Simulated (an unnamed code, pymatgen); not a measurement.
# Indexing a powder pattern

The list is the powder pattern of one crystalline phase, taken with neutrons of λ = 1.494 Å. It contains Br, Zn, Mg and N. Its calculated density is 3.17 g/cm³.

Simulated with pymatgen: kinematic powder neutron diffraction, constant wavelength, bound coherent scattering lengths of natural elements, Lorentz factor 1/(sin² θ cos θ), nuclear scattering alone; isotropic B of 1 Å² (Br), 1.13 Å² (Zn), 1.25 Å² (Mg) and 1.61 Å² (N). Listed are the 25 strongest lines between 1° and 40°, the first 22.

```tsv
2θ (°)	d (Å)	I
9.383	9.1328	100.0
15.617	5.4981	1.1
17.335	4.9568	2.8
18.830	4.5664	6.0
19.122	4.4974	3.8
23.174	3.7191	6.6
25.867	3.3375	1.2
27.221	3.1744	5.1
28.409	3.0443	5.4
30.036	2.8828	0.2
30.987	2.7964	0.6
30.996	2.7956	1.6
31.534	2.7491	2.3
31.885	2.7196	0.8
31.930	2.7159	0.2
32.064	2.7048	15.5
34.103	2.5475	0.2
35.084	2.4784	6.4
36.637	2.3767	30.9
38.195	2.2832	0.5
38.537	2.2637	1.3
38.804	2.2487	0.8
```

Find the lattice, the cell and the symmetry.

A cell with monoclinic axes accounts for every line: 1/d² = h²a*² + k²b*² + l²c*² + 2hl a*c* cos β*. Least squares over the listed lines gives a*² = 0.033081, b*² = 0.087249, c*² = 0.011989 and 2a*c* cos β* = 0.004369 Å⁻².

| 2θ (°) | 1/d² obs | hkl | 1/d² calc |
| --- | --- | --- | --- |
| 9.383 | 0.01199 | 001 | 0.01199 |
| 15.617 | 0.03308 | 100 | 0.03308 |
| 17.335 | 0.04070 | 1 0 -1 | 0.04070 |
| 18.830 | 0.04796 | 002 | 0.04796 |
| 19.122 | 0.04944 | 101 | 0.04944 |
| 23.174 | 0.07230 | 1 0 -2 | 0.07230 |
| 25.867 | 0.08978 | 102 | 0.08978 |
| 27.221 | 0.09924 | 011 | 0.09924 |
| 28.409 | 0.10791 | 003 | 0.10791 |
| 30.036 | 0.12033 | 110 | 0.12033 |
| 30.987 | 0.12788 | 1 0 -3 | 0.12788 |
| 30.996 | 0.12795 | 1 1 -1 | 0.12795 |
| 31.534 | 0.13232 | 200 | 0.13232 |
| 31.885 | 0.13520 | 012 | 0.13521 |
| 31.930 | 0.13558 | 2 0 -1 | 0.13557 |
| 32.064 | 0.13669 | 111 | 0.13669 |
| 34.103 | 0.15409 | 103 | 0.15409 |
| 35.084 | 0.16280 | 2 0 -2 | 0.16280 |
| 36.637 | 0.17703 | 112 | 0.17703 |
| 38.195 | 0.19183 | 004 | 0.19183 |
| 38.537 | 0.19515 | 013 | 0.19515 |
| 38.804 | 0.19776 | 202 | 0.19776 |

Cell: a = 5.5315 Å, b = 3.3855 Å, c = 9.1882 Å, β = 96.30°; volume 171.0 Å³. Other choices of a and c in the same plane describe the same lattice.

In the true structure no condition holds for general hkl: the lattice is primitive. The space group sets no further condition on zones or rows. Absences alone leave P2, Pm and P2/m; intensities must choose among them. The listed lines don't settle it: they also obey conditions that the true group lacks (for one, 0k0: k=2n), since the lines that break them are weak, overlapped or out of range. Groups such as P2_1 and P2_1/m, each with conditions of its own, can't be excluded from this list.

The cell's mass is ρV/1.6605 = 326 u, which 1 × Mg3ZnBr2N2 (326.15 u each) matches.

The pattern was computed from this structure, Mg3ZnBr2N2, Pm (no. 6):

| site | atom | x | y | z |
| --- | --- | --- | --- | --- |
| 1b | Br | 0.5380 | 1/2 | 0.1779 |
| 1a | Br | 0.9565 | 0 | 0.8314 |
| 1b | Zn | 0.3364 | 1/2 | 0.4094 |
| 1a | Mg | 0.1723 | 0 | 0.5968 |
| 1b | Mg | 0.7197 | 1/2 | 0.6253 |
| 1a | Mg | 0.7871 | 0 | 0.3762 |
| 1b | N | 0.0011 | 1/2 | 0.4793 |
| 1a | N | 0.5153 | 0 | 0.5279 |

A made-up structure: cell and coordinates come from a PBE relaxation of a made-up starting structure.

Wall times of the underlying runs (Mg3ZnBr2N2), all on 4 threads of AMD EPYC 9B45 (Zen 5), shared host:

| program | run | level | atoms | k-mesh | cutoff | wall time |
| --- | --- | --- | --- | --- | --- | --- |
| pymatgen | neutron powder pattern | – | – | – | – | 0.91 s |
| unnamed code | cell relaxation | PBE | 8 | 5×8×4 | 420 eV | 1.8 min |

[Logs are printed without paths, hosts, clocks, repeated set-up lines and the standing remarks that a program may print on its own settings, such as how far it seeks lower states.]

[A formula made up here can match a known compound.]
